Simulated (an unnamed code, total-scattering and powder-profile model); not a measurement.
# Cell from a noisy scan: CaAl2Pb2

Simulated profile: kinematic lines, pseudo-Voigt shape with a Gaussian part from the instrument and a Lorentzian part 0.9λ/(D cos θ) + 4ε tan θ from the sample; no absorption or asymmetry.

Set-up: Cu Kα1+Kα2 X-rays, λ = 1.5406 Å (Kα1); 5° to 75° in steps of 0.01°; instrument width H² = U tan²θ + V tan θ + W with U = 0.0163, V = -0.00697, W = 0.00882 deg²; strongest peak 100000 counts, Poisson noise, background 0.5 % of it at low angle. The phase is pure CaAl2Pb2. The structure is made up (other elements in a known structure type) and was relaxed with DFT (PBE) in that symmetry; it need not be stable. Peaks picked from the smoothed scan:

```csv
2θ (°),height,FWHM (°)
22.316,23.5,0.230
23.192,25.9,0.251
25.185,100.0,0.259
32.395,31.0,0.274
39.152,33.5,0.293
41.973,32.0,0.298
45.990,21.0,0.320
47.125,16.1,0.346
51.689,6.6,0.330
52.955,2.1,0.302
58.726,9.6,0.356
61.542,2.2,0.320
63.025,13.7,0.525
65.121,6.2,0.373
66.686,5.0,0.380
67.781,1.0,0.303
70.918,3.8,0.401
72.845,8.3,0.419
74.241,1.3,0.413
```

Picked widths are read at half the prominence, so those of peaks with close neighbours or at the end of the range are artefacts. Each line has a Kα2 partner, which isn't picked apart here.

Q: What cell do the peaks give, and how far can it be trusted?

On hexagonal axes (1/d² = 4(h² + hk + k²)/(3a²) + l²/c²) the peaks free of neighbours at other d are 22.316° = 100, 23.192° = 002, 25.185° = 011, 32.395° = 012, 39.152° = 110, 41.973° = 103, 51.689° = 202, 52.955° = 014, 58.726° = 203, 61.542° = 210, 65.121° = 105, 66.686° = 122, 70.918° = 300, 72.845° = 213. Least squares on the picked positions gives a = 4.5994 Å, c = 7.6681 Å, r.m.s. 0.0096° in 2θ. The other picked peaks are weak, overlap or lie at the end of the range, and are left out of the fit. Where Kα1 and Kα2 aren't resolved the maximum lies above the Kα1 position, which biases the cell low.

The simulation used a = 4.6006 Å, c = 7.6706 Å in P-3m1, with crystallites of 40 nm; 25 lines above 0.2 % of the strongest lie in the range and 19 maxima were picked. The fitted edges miss the true ones by up to 0.0024 Å.

In the true structure no condition holds for general hkl: the lattice is primitive. The space group sets no further condition on zones or rows. Absences alone leave P3, P-3, P312, P321, P3m1, P31m, P-31m, P-3m1, P6, P-6, P6/m, P622, P6mm, P-6m2, P-62m and P6/mmm; intensities must choose among them. The listed lines don't settle it: they also obey conditions that the true group lacks (for one, hhl: l=2n), since the lines that break them are weak, overlapped or out of range. Groups such as P31c, P-31c, P6_3mc, P-62c, P6_3/mmc, P6_3, P6_3/m and P6_322, each with conditions of its own, can't be excluded from this list.

Run time: 10 s on 4 threads of Arm Neoverse V2, shared host (unnamed code, cell relaxation, PBE, CaAl2Pb2, 5 atoms, k-mesh 7×7×4, cutoff 420 eV).

[Logs are printed without paths, hosts, clocks, repeated set-up lines and the standing remarks that a program may print on its own settings, such as how far it seeks lower states.]

[A formula made up here can match a known compound.]
